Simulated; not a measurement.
Two G0W0 runs on ZrSeS (1T monolayer (Janus)).

The cell holds 3 atoms: 1 Zr, 1 S and 1 Se. Cell: a = 3.748 Å, b = 3.748 Å, c = 29.200 Å, α = 90.0°, β = 90.0°, γ = 120.0°. Vacuum lies along c.

```
Zr S Se
1.0
     3.74779    0.00000    0.00000
    -1.87389    3.24568    0.00000
     0.00000    0.00000   29.20000
Zr S Se
1 1 1
Direct
  0.00000 0.00000 0.50427
  0.33333 0.66667 0.55168
  0.66667 0.33333 0.44832
```

The structure was relaxed with PBE. The runs that relaxed it are not among those shown.

The first (start PBE, 6×6×1 mesh, 320 empty bands, screening to 54 eV, PAW set soft_1 files; 4 threads of Arm Neoverse V1, shared host) gave, on its mesh: starting gap 0.75 eV, G0W0 gap 1.63 eV, mean of 1 + 4πα/V (set by the cell height) 3.33, 2.3 min.

Question: The second changes frequency model from contour deformation to plasmon pole. What does it give?

It gave: starting gap 0.75 eV, G0W0 gap 1.68 eV, mean of 1 + 4πα/V (set by the cell height) 3.33, 2 min. The G0W0 gap moves by +0.05 eV, +0.00 eV from the start and +0.05 eV from the correction. Σc changes by −0.01 eV at the valence top and +0.04 eV at the conduction bottom, and Σx − Vxc between them by +0.00 eV.

Limits: not at the basis limit; coarse mesh for a sheet; no spin-orbit coupling.

[Paths, hosts, dates, memory and timing lines, banners, echoed tables and standing remarks are left out of the program output.]

[Logs are printed without paths, hosts, clocks, repeated set-up lines and the standing remarks that a program may print on its own settings, such as how far it seeks lower states.]

[Runs of the session that timed out or met a known fault of the program may be left out.]

[Cells called generated may have been cut or substituted from an entry of the Crystallography Open Database or the Materials Project.]

[Hosts, paths, dates, database ids (printed as entryN), source tags and the programs' standing remarks are cut or masked in the printed files.]
